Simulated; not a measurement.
# LaBi (model cell, started as wurtzite): phonon inputs changed

Which inputs matter for the phonons of LaBi (model cell, started as wurtzite), and which break the run?

Calculated with an electronic-structure code; DFT r2SCAN, scalar-relativistic, plane waves, PAW.

The structure was built from a prototype and need not be the compound's stable phase.

## Step 1: The starting structure

It takes space group P6_3/mmc (No. 194, hexagonal). The conventional cell has a = 5.639 Å, b = 5.639 Å, c = 6.594 Å, α = 90.00°, β = 90.00°, γ = 120.00°. Nearest to La lie 5 Bi at 3.26 to 3.30 Å. Bi has 5 La at 3.26 to 3.30 Å nearest. Farther neighbours are not listed.

## Step 2: Modes at Γ

The cell comes from relaxations at this level that are not shown. The zone centre comes first: it holds the modes that light can see, as far as symmetry allows. No field response is asked.

Contents of input.yaml:

```yaml
crystal:
  lattice:
    - [5.6390933667, 0.0, 0.0]
    - [-2.8195466834, 4.8835981099, 0.0]
    - [0.0, 0.0, 6.5936939035]
  atoms:
    - { symbol: La, position: [0.3333333333, 0.6666666667, -0.0624978928] }
    - { symbol: La, position: [0.6666666667, 0.3333333333, 0.4375021072] }
    - { symbol: Bi, position: [0.3333333333, 0.6666666667, 0.4374978928] }
    - { symbol: Bi, position: [0.6666666667, 0.3333333333, 0.9374978928] }
kpoints:
  mp_grid: { grid: [6, 6, 6] }
hamiltonian:
  xc: r2scan
scf:
  occupations: { method: gaussian, width: 0.01 }
output:
  eigenvalues: true
phonons:
  method: dfpt
```

Launch:

```sh
$ dft run input.yaml --threads 4 --pin off --max-ram 7168MiB --backend cpu --events-out ev --progress --plain --runs-dir out
```

Numbers of over 12 decimals in the logs are rounded to 6 here.

The program printed:

```text
Warning: the atoms were moved onto the symmetric positions of the space group found under crystal.symmetry.tolerance 1.0e-5 (fractional; no operation is sought that the atoms, as they stand in a round, miss by more than twice it, and no atom is moved by as much as it), and the run uses the moved positions. Before a round's move an operation carried an atom to 2.78e-5 Å from where it should land, the largest such dist [...]
Engine: dft, aarch64-unknown-linux-gnu
Pseudopotentials: kind: paw
Pseudopotential: La, paw, valence charge 11, recommended cutoff 500 eV (meta_gga), La.paw
Pseudopotential: Bi, paw, valence charge 15, recommended cutoff 500 eV (meta_gga), Bi.paw
Functional definition: r2SCAN
  parameter k0 = 0.174
  parameter k1 = 0.065
  parameter a1 = 4.9479
  exchange = r2scan_x(k0 = k0, k1 = k1, a1 = a1)
  correlation = r2scan_c
Crystal: 4 atoms, lattice volume = 181.584 Å³
Basis set: ecut = 500 eV, 4591 PW (Γ), exchange–correlation on 225×225×320 points (125 copies of the dense FFT grid, shifted against one another)
Bands: 32, of which v1, the nominal top of the filled ones, is band 26 counted from 1 (25 counted from 0)
Symmetry: 24 space group operations
k-points: 68 of 216 (irreducible under 2 space group operations, time reversal used)
Non-local potential: La, projectors of the file, l = 0: 3, l = 1: 2, l = 2: 2, l = 3: 3
Non-local potential: Bi, projectors of the file, l = 0: 2, l = 1: 2, l = 2: 2, l = 3: 2
PAW form: soft (Blöchl's): semilocal exchange-correlation on the pseudo side does not see the compensation charge
PAW frozen core: La, regenerated for the run's functional (the file was generated under x = pbe(κ = 0.804, μ = 0.219515), c = pbe(β = 0.066725))
PAW frozen core: Bi, regenerated for the run's functional (the file was generated under x = pbe(κ = 0.804, μ = 0.219515), c = pbe(β = 0.066725))
PAW one-centre angular grid: La, 974 points (default); XC on 160 Gauss nodes
PAW one-centre angular grid: Bi, 590 points (default); XC on 160 Gauss nodes
Initial density: superposition of atomic densities (neutral atoms: chi_scale 0, normalization atom), corrected by the library's trained network
Initial wavefunctions: pseudopotential atomic-orbital guess
Functional: x = r2scan, c = r2scan; τ floored in thin density (d = 2e-4 eV/Å³)
SCF iter   1: F=—  HF=-37355.659182 eV  |F-HF|=—  |Δ(HF+E_count)|=         —  Δρ=7.23e-3  dr2=1.81e-1  dr2_τ=1.14e-2  ethr=1.77e-3  ⟨swp⟩=8.9  Hψ=11779  notcnv=0  defer=1
preconditioner: auto → Resta (q_TF=auto, 2.215 Å⁻¹)  ε∞=4.7  [insulator: Δε(μ)=0.077 eV  Ē_g=5.745 eV  σ=0.010 eV  W_gap=1.00  n_scr=22 (ndim 8)  ℏωp=11.0 eV  f_vac=0.114  D(μ)=0.00/eV (n_scr^D=0)  ε∞_Penn≈4.7]
SCF iter   2: F=—  HF=-37355.690457 eV  |F-HF|=—  |Δ(HF+E_count)|=   3.13e-2  Δρ=2.90e-3  dr2=3.10e-2  dr2_τ=1.53e-3  ethr=3.48e-4  ⟨swp⟩=6.5  Hψ=5767  notcnv=0  defer=116
SCF iter   3: F=—  HF=-37355.685880 eV  |F-HF|=—  |Δ(HF+E_count)|=   4.58e-3  Δρ=7.10e-4  dr2=1.22e-3  dr2_τ=6.58e-5  ethr=5.97e-5  ⟨swp⟩=7.2  Hψ=4815  notcnv=0  defer=117
SCF iter   4: F=—  HF=-37355.686373 eV  |F-HF|=—  |Δ(HF+E_count)|=   4.93e-4  Δρ=2.33e-4  dr2=2.59e-4  dr2_τ=3.01e-6  ethr=2.34e-6  ⟨swp⟩=4.5  Hψ=4990  notcnv=0  defer=115
SCF iter   5: F=—  HF=-37355.686431 eV  |F-HF|=—  |Δ(HF+E_count)|=   5.81e-5  Δρ=5.59e-5  dr2=1.32e-5  dr2_τ=1.48e-7  ethr=4.98e-7  ⟨swp⟩=3.5  Hψ=3605  notcnv=0  defer=115
SCF iter   6: F=—  HF=-37355.686439 eV  |F-HF|=—  |Δ(HF+E_count)|=   8.28e-6  Δρ=2.00e-5  dr2=1.40e-6  dr2_τ=1.69e-8  ethr=2.54e-8  ⟨swp⟩=2.0  Hψ=3885  notcnv=0  defer=115
SCF iter   7: F=—  HF=-37355.686401 eV  |F-HF|=—  |Δ(HF+E_count)|=   3.82e-5  Δρ=7.15e-6  dr2=1.42e-7  dr2_τ=2.79e-9  ethr=2.69e-9  ⟨swp⟩=2.0  Hψ=3718  notcnv=0  defer=115
SCF iter   8: F=—  HF=-37355.686401 eV  |F-HF|=—  |Δ(HF+E_count)|=   5.88e-8  Δρ=2.98e-6  dr2=2.96e-8  dr2_τ=2.42e-10  ethr=2.72e-10  ⟨swp⟩=2.1  Hψ=3680  notcnv=0  defer=115
SCF iter   9: F=—  HF=-37355.686401 eV  |F-HF|=—  |Δ(HF+E_count)|=   4.59e-9  Δρ=4.14e-7  dr2=5.84e-10  dr2_τ=9.78e-12  ethr=5.69e-11  ⟨swp⟩=2.2  Hψ=3845  notcnv=0  defer=115
SCF iter  10: F=—  HF=-37355.686401 eV  |F-HF|=—  |Δ(HF+E_count)|=  2.98e-10  Δρ=1.02e-7  dr2=3.58e-11  dr2_τ=3.39e-13  ethr=1.12e-12  ⟨swp⟩=2.1  Hψ=3712  notcnv=0  defer=115
SCF iter  11: F=-37355.686401 eV  HF=-37355.686401 eV  |F-HF|=1.46e-11  |Δ(HF+E_count)|=  2.91e-11  Δρ=2.16e-8  dr2=9.07e-13  dr2_τ=6.28e-14  ethr=1.00e-12  ⟨swp⟩=20.9  Hψ=16793  notcnv=0
SCF 1 converged in 11 iterations: F = -37355.686401 eV  dr2 = 9.07e-13
  greatest PAW one-centre occupation: 0.984 electrons in one spin orbital (limit 2), on the Bi atom at site 3 (counted from 0), in its partial waves of l = 2
DFPT response loops at Γ: preconditioner auto → Resta (q_TF=auto, 2.215 Å⁻¹)  ε∞=20.5 (no band partly filled); β = 1.00, the filter's whole step (`scf.mixing.beta` (0.50) is not read by the response loops at its default; to damp them type it under 1.00, their step now; it binds the ground state too); Broyden in place of MSR1
SCF converged after 11 iterations
Free energy (F): -37355.686401 eV
Harris-Foulkes:  -37355.686401 eV  (|F-HF|=1.46e-11)
Internal energy: -37355.686401 eV  (E = F + TS)
E sigma→0 (E₀):  -37355.686401 eV
Fermi energy:    7.542517 eV
--- Per-component energies (eV) ---
  E_band       = -471.699904
  E_kinetic    = 986.518645
  E_local      = -4804.192465  (includes V_loc(G=0)·N_el)
  E_nonlocal   = 1304.998904
  E_hartree    = 1676.172318
  E_xc         = -542.788341
  E_vxc        = -629.285381  (∫ρ·V_xc dr)
  E_paw        = -32255.012736  (= ΣΔE_a)
  E_vpaw       = -719.964254  (= ΣTr[D̂ρ^β])
  E_aug_tail   = -0.000530  (compensation charges beyond the density's cutoff)
  E_vtau       = 37.880548  (kinetic-family band-sum trace: ∫τ·v_τ [+ j·A + Jᵃ·Aᵃ] dr)
  E_ewald      = -3723.270315
  E_core_change = 1.888119  (= ΣΔE_core)
  E_smearing   = -0.000000  (= −TS)
  E_closure    = -0.000000  (closes the sum)
  Σ components = -37355.686401   (vs F -37355.686401, Δ=0.00e0)
--- Band table (eV; the first three rows and the last of 68) ---
  k-point 0: bands = [... 22 lower, 5.7496, 5.7496, 5.8916, 7.4716, 8.3697, 8.3697, 8.6031, 9.1626, ... 2 higher]
  k-point 1: bands = [... 22 lower, 5.6183, 5.6859, 5.6859, 6.7373, 8.5431, 8.5431, 8.6643, 9.1766, ... 2 higher]
  k-point 2: bands = [... 22 lower, 5.5333, 5.5709, 5.5709, 5.7054, 8.8115, 8.8939, 8.8939, 9.1187, ... 2 higher]
  k-point 67: bands = [... 22 lower, 5.9121, 6.0467, 6.2949, 6.5825, 8.1520, 8.5258, 8.9469, 9.1541, ... 2 higher]
--- Phonons (Γ-DFPT): 4 representative perturbations + reference, on 68 of 216 k-points (Σ response iterations 32) ---
  k mesh reduced under 2 symmetry operations, with k and −k counted as one. Each operation leaves every solved perturbation unchanged. A smaller set is not considered because the functional reads the kinetic-energy density
  ASR residual: 1.919e-4 → 0.000e0 eV/Å²; symmetrization residual: 1.837e-4 eV/Å²
  ASR residual per site (eV/Å²): 1.55e-4 1.55e-4 1.92e-4 1.92e-4
  Γ frequencies (cm⁻¹): 0.00 0.00 0.00 49.16 49.16 61.83 100.55 111.65 111.65 114.09 114.09 119.48
  non-analytic LO–TO correction: not included (Born effective charges unavailable; polar crystals: no LO–TO splitting at Γ)
```

The job ended after 4.3 min (4 threads of Arm Neoverse V2, shared host; peak memory 5.3 GiB; 17 min of CPU time).

This step gave:

| Item | Value |
| --- | --- |
| gap on the k-mesh | 0.1422 eV |
| volume per atom | 45.40 Å³ |
| sum-rule residual before enforcement | 1.92e-4 eV/Å² |
| point group | 6/mmm |
| highest optical mode at the zone centre (no LO-TO term) | 119.5 cm⁻¹ |
| lowest optical zone-centre mode | 49.16 cm⁻¹ |

Without the LO-TO term. Patterns of degenerate modes are one choice out of their space. The modes at Γ (shares of kinetic energy by element, %):

```
mode  frequency (cm⁻¹)  symmetry  La %  Bi %
   1               0.0  acoustic    40    60
   2               0.0  acoustic    40    60
   3               0.0  acoustic    40    60
   4              49.2       E2g    29    71
   5              49.2       E2g    29    71
   6              61.8       B1g    25    75
   7             100.5       A2u    60    40
   8             111.7       E1u    60    40
   9             111.7       E1u    60    40
  10             114.1       E2g    71    29
  11             114.1       E2g    71    29
  12             119.5       B1g    75    25
```

Displacements in mode 5 (49.2 cm⁻¹), the largest set to 1:
```
La1  0.00  0.78  0.00
La2  0.00 -0.78  0.00
Bi3  0.00 -1.00  0.00
Bi4  0.00  1.00  0.00
```

Displacements in mode 10 (114.1 cm⁻¹), the largest set to 1:
```
La1  0.00 -1.00  0.00
La2  0.00  1.00  0.00
Bi3  0.00 -0.52  0.00
Bi4  0.00  0.52  0.00
```

Before it was imposed, the acoustic sum rule was missed by 1.9e-4 eV/Å². Small misses are needed for a sound result but don't prove that mesh and cutoff are converged. The lowest optical mode is real, 49.2 cm⁻¹.

## Step 3: Response at finite wavevector

The mesh has a single point along some directions, so zone-edge points there are not solved. Linear response on a 2×2×1 q mesh gives force constants as far as a supercell of that size would.

Changes to input.yaml since step 2:

```diff
@@ -20 +20,9 @@
   method: dfpt
+  qmesh: [2, 2, 1]
+  temperatures: { t_max: 1000, t_step: 50 }
+  qpath:
+    path:
+      - [[0.0, 0.0, 0.0], [0.5, 0.0, 0.0], [0.33333333, 0.33333333, 0.0], [0.0, 0.0, 0.0], [0.0, 0.0, 0.5], [0.5, 0.0, 0.5], [0.33333333, 0.33333333, 0.5], [0.0, 0.0, 0.5]]
+      - [[0.5, 0.0, 0.5], [0.5, 0.0, 0.0]]
+      - [[0.33333333, 0.33333333, 0.5], [0.33333333, 0.33333333, 0.0]]
+    npoints: 10
```

The program printed:

```text
[...]
Crystal: 4 atoms, lattice volume = 181.584 Å³
Basis set: ecut = 500 eV, 4591 PW (Γ), exchange–correlation on 225×225×320 points (125 copies of the dense FFT grid, shifted against one another)
Bands: 32, of which v1, the nominal top of the filled ones, is band 26 counted from 1 (25 counted from 0)
Symmetry: 24 space group operations
k-points: 68 of 216 (irreducible under 2 space group operations, time reversal used)
[...]
SCF iter   1: F=—  HF=-37355.659182 eV  |F-HF|=—  |Δ(HF+E_count)|=         —  Δρ=7.23e-3  dr2=1.81e-1  dr2_τ=1.14e-2  ethr=1.77e-3  ⟨swp⟩=8.9  Hψ=11779  notcnv=0  defer=1
[...]
SCF iter  11: F=-37355.686401 eV  HF=-37355.686401 eV  |F-HF|=1.46e-11  |Δ(HF+E_count)|=  2.91e-11  Δρ=2.16e-8  dr2=9.07e-13  dr2_τ=6.28e-14  ethr=1.00e-12  ⟨swp⟩=20.9  Hψ=16793  notcnv=0
SCF 1 converged in 11 iterations: F = -37355.686401 eV  dr2 = 9.07e-13
[...]
NSCF: frozen V_eff on 28 k-points
WARN: eigensolver did not converge in 5 slots of this pass, the one above among them; of largest residual over every band (k=17): 1 band(s) unlocked (lowest unlocked band 31, counted from 0; max residual 5.76e-3 eV among the unlocked bands, 5.76e-3 eV over every band); of lowest unlocked band (k=4): band 31
[...]
SCF converged after 11 iterations
Free energy (F): -37355.686401 eV
[...]
Internal energy: -37355.686401 eV  (E = F + TS)
E sigma→0 (E₀):  -37355.686401 eV
Fermi energy:    7.542517 eV
[...]
--- Band table (eV; the first three rows and the last of 68) ---
  k-point 0: bands = [... 22 lower, 5.7496, 5.7496, 5.8916, 7.4716, 8.3697, 8.3697, 8.6031, 9.1626, ... 2 higher]
  k-point 1: bands = [... 22 lower, 5.6183, 5.6859, 5.6859, 6.7373, 8.5431, 8.5431, 8.6643, 9.1766, ... 2 higher]
  k-point 2: bands = [... 22 lower, 5.5333, 5.5709, 5.5709, 5.7054, 8.8115, 8.8939, 8.8939, 9.1187, ... 2 higher]
  k-point 67: bands = [... 22 lower, 5.9121, 6.0467, 6.2949, 6.5825, 8.1520, 8.5258, 8.9469, 9.1541, ... 2 higher]
[...]
ASR residual: 1.919e-4 → 0.000e0 eV/Å²; symmetrization residual: 1.837e-4 eV/Å²
  ASR residual per site (eV/Å²): 1.55e-4 1.55e-4 1.92e-4 1.92e-4
[...]
--- Phonons (arbitrary-q DFPT): 2 irreducible q on the 2×2×1 mesh ---
  q = [0.0000, 0.0000, 0.0000] (star 1, of the zone-centre solve; hermiticity 8.10e-5, symmetrization 2.61e-8): -0.00 -0.00 0.00 49.16 49.16 61.83 100.55 111.65 111.65 114.09 114.09 119.48
  q = [0.0000, -0.5000, 0.0000] (star 3, 6 solved perturbations on 52 of 216 k-point pairs; hermiticity 5.56e-5, symmetrization 2.02e-10): 7.08 38.85 51.93 52.25 70.75 82.94 107.99 110.59 114.47 115.80 116.79 120.49
  sum rule: each row above includes the acoustic sum rule's correction from the zone centre's row sums; it moved no ω² by more than (0.55 cm⁻¹)²
  mesh force constants: q→R imaginary residual 1.21e-17; ASR residual 1.919e-4 → 0.000e0 eV/Å²; symmetrization residual 2.665e-15 eV/Å²
  interpolated dispersion: 93 rows × 12 modes
  density of states and harmonic sums: on the 14×14×10 q-mesh, interpolated from the force constants of a 2×2×1 supercell (no non-analytic term)
  largest difference from the sums on the solved wave vectors: F 1.05e-1 eV, S 1.70e-4 and C_V 6.45e-5 eV/K
  zero-point energy: 0.061547 eV/cell   skipped modes (ω ≤ 0): 3   left out of the sums: 1.28e-4 of the cell's modes: C_V's classical limit lies that fraction below 3 k_B per atom; for a crystal, a wire or a layer, F and S can be off by more, and a phonons.interpolated_qmesh denser along its periods is the remedy for the sampling
```

Wall time 9.9 min (4 threads); peak memory 5.6 GiB.

Numbers from this step:

```
lowest mode on the q mesh (acoustic modes at Γ apart)         : 7.08 cm⁻¹
highest frequency at a solved wavevector (no LO-TO term at Γ) : 120.5 cm⁻¹
```

Frequencies (cm⁻¹) solved at each irreducible wavevector; negative means imaginary. Frequencies by wavevector, by row:

```csv
q in reciprocal lattice units,star,mode 1,mode 2,mode 3,mode 4,mode 10,mode 11,mode 12
0 0 0,1,0,0,0,49.2,114.1,114.1,119.5
0 -0.5 0,3,7.1,38.9,51.9,52.2,115.8,116.8,120.5
```

Symmetry leaves 2 wavevectors to solve. The lowest mode among them, the acoustic zeros apart, lies at q = (0, -0.5, 0) and is real, 7.1 cm⁻¹.

## Step 4: Test: SCF threshold 1e-05 eV

The change under test: SCF threshold 1e-05 eV. Left out, the threshold of a response run is 1e-10 eV or tighter, since second derivatives need a tighter ground state than energies do; the typed value is looser. Against the base run the input also has a cap on SCF iterations.

Changes to input.yaml since step 3:

```diff
@@ -16,2 +16,4 @@
   occupations: { method: gaussian, width: 0.01 }
+  max_iter: 50
+  convergence: { dr2_threshold: 1.0e-05 }
 output:
```

The program printed:

```text
Warning: the atoms were moved onto the symmetric positions of the space group found under crystal.symmetry.tolerance 1.0e-5 (fractional; no operation is sought that the atoms, as they stand in a round, miss by more than twice it, and no atom is moved by as much as it), and the run uses the moved positions. Before a round's move an operation carried an atom to 2.78e-5 Å from where it should land, the largest such dist [...]
Engine: dft, aarch64-unknown-linux-gnu
Pseudopotentials: kind: paw
Pseudopotential: La, paw, valence charge 11, recommended cutoff 500 eV (meta_gga), La.paw
Pseudopotential: Bi, paw, valence charge 15, recommended cutoff 500 eV (meta_gga), Bi.paw
Functional definition: r2SCAN
  parameter k0 = 0.174
  parameter k1 = 0.065
  parameter a1 = 4.9479
  exchange = r2scan_x(k0 = k0, k1 = k1, a1 = a1)
  correlation = r2scan_c
Crystal: 4 atoms, lattice volume = 181.584 Å³
Basis set: ecut = 500 eV, 4591 PW (Γ), exchange–correlation on 225×225×320 points (125 copies of the dense FFT grid, shifted against one another)
Bands: 32, of which v1, the nominal top of the filled ones, is band 26 counted from 1 (25 counted from 0)
Symmetry: 24 space group operations
k-points: 68 of 216 (irreducible under 2 space group operations, time reversal used)
Non-local potential: La, projectors of the file, l = 0: 3, l = 1: 2, l = 2: 2, l = 3: 3
Non-local potential: Bi, projectors of the file, l = 0: 2, l = 1: 2, l = 2: 2, l = 3: 2
PAW form: soft (Blöchl's): semilocal exchange-correlation on the pseudo side does not see the compensation charge
PAW frozen core: La, regenerated for the run's functional (the file was generated under x = pbe(κ = 0.804, μ = 0.219515), c = pbe(β = 0.066725))
PAW frozen core: Bi, regenerated for the run's functional (the file was generated under x = pbe(κ = 0.804, μ = 0.219515), c = pbe(β = 0.066725))
PAW one-centre angular grid: La, 974 points (default); XC on 160 Gauss nodes
PAW one-centre angular grid: Bi, 590 points (default); XC on 160 Gauss nodes
Initial density: superposition of atomic densities (neutral atoms: chi_scale 0, normalization atom), corrected by the library's trained network
Initial wavefunctions: pseudopotential atomic-orbital guess
Functional: x = r2scan, c = r2scan; τ floored in thin density (d = 2e-4 eV/Å³)
SCF iter   1: F=—  HF=-37355.659182 eV  |F-HF|=—  |Δ(HF+E_count)|=         —  Δρ=7.23e-3  dr2=1.81e-1  dr2_τ=1.14e-2  ethr=1.77e-3  ⟨swp⟩=8.9  Hψ=11779  notcnv=0  defer=1
preconditioner: auto → Resta (q_TF=auto, 2.215 Å⁻¹)  ε∞=4.7  [insulator: Δε(μ)=0.077 eV  Ē_g=5.745 eV  σ=0.010 eV  W_gap=1.00  n_scr=22 (ndim 8)  ℏωp=11.0 eV  f_vac=0.114  D(μ)=0.00/eV (n_scr^D=0)  ε∞_Penn≈4.7]
SCF iter   2: F=—  HF=-37355.690457 eV  |F-HF|=—  |Δ(HF+E_count)|=   3.13e-2  Δρ=2.90e-3  dr2=3.10e-2  dr2_τ=1.53e-3  ethr=3.48e-4  ⟨swp⟩=6.5  Hψ=5767  notcnv=0  defer=116
SCF iter   3: F=—  HF=-37355.685880 eV  |F-HF|=—  |Δ(HF+E_count)|=   4.58e-3  Δρ=7.10e-4  dr2=1.22e-3  dr2_τ=6.58e-5  ethr=5.97e-5  ⟨swp⟩=7.2  Hψ=4815  notcnv=0  defer=117
SCF iter   4: F=—  HF=-37355.686339 eV  |F-HF|=—  |Δ(HF+E_count)|=   4.59e-4  Δρ=2.33e-4  dr2=2.59e-4  dr2_τ=3.02e-6  ethr=2.34e-6  ⟨swp⟩=4.5  Hψ=5045  notcnv=0  defer=115
SCF iter   5: F=—  HF=-37355.686397 eV  |F-HF|=—  |Δ(HF+E_count)|=   5.82e-5  Δρ=5.59e-5  dr2=1.32e-5  dr2_τ=1.48e-7  ethr=4.98e-7  ⟨swp⟩=3.5  Hψ=3604  notcnv=0  defer=115
SCF iter   6: F=-37355.686401 eV  HF=-37355.686401 eV  |F-HF|=1.99e-7  |Δ(HF+E_count)|=   4.12e-6  Δρ=2.00e-5  dr2=1.47e-6  dr2_τ=1.92e-8  ethr=1.92e-8  ⟨swp⟩=26.2  Hψ=28706  notcnv=0
SCF 1 converged in 6 iterations: F = -37355.686401 eV  dr2 = 1.47e-6
[...]
DFPT response loops at Γ: preconditioner auto → Resta (q_TF=auto, 2.215 Å⁻¹)  ε∞=20.6 (no band partly filled); β = 1.00, the filter's whole step (`scf.mixing.beta` (0.50) is not read by the response loops at its default; to damp them type it under 1.00, their step now; it binds the ground state too); Broyden in place of MSR1
```

It took 3.5 min on 4 threads; peak memory 5.3 GiB.

Residual by cycle:

cycle, log10 residual and a bar from the least value:
```
        1       -0.7 ##############################
        2       -1.5 #########################
        3       -2.9 #################
        4       -3.6 #############
        5       -4.9 ######
        6       -5.8
```

The run was cut off at its time limit.

After 6 cycles the residual stands at 1.5e-6.

The program's message: “Warning: the atoms were moved onto the symmetric positions of the space group found under crystal.symmetry.tolerance 1.0e-5 (fractional; no operation is sought that the atoms, as they stand in a round …”

The fault put into the input: an SCF threshold too loose for phonons.

[end of part 1 of 2]

[Logs are printed without paths, hosts, clocks, repeated set-up lines and the standing remarks that a program may print on its own settings, such as how far it seeks lower states.]

[Hosts, paths, dates, database ids (printed as entryN), source tags and the programs' standing remarks are cut or masked in the printed files.]
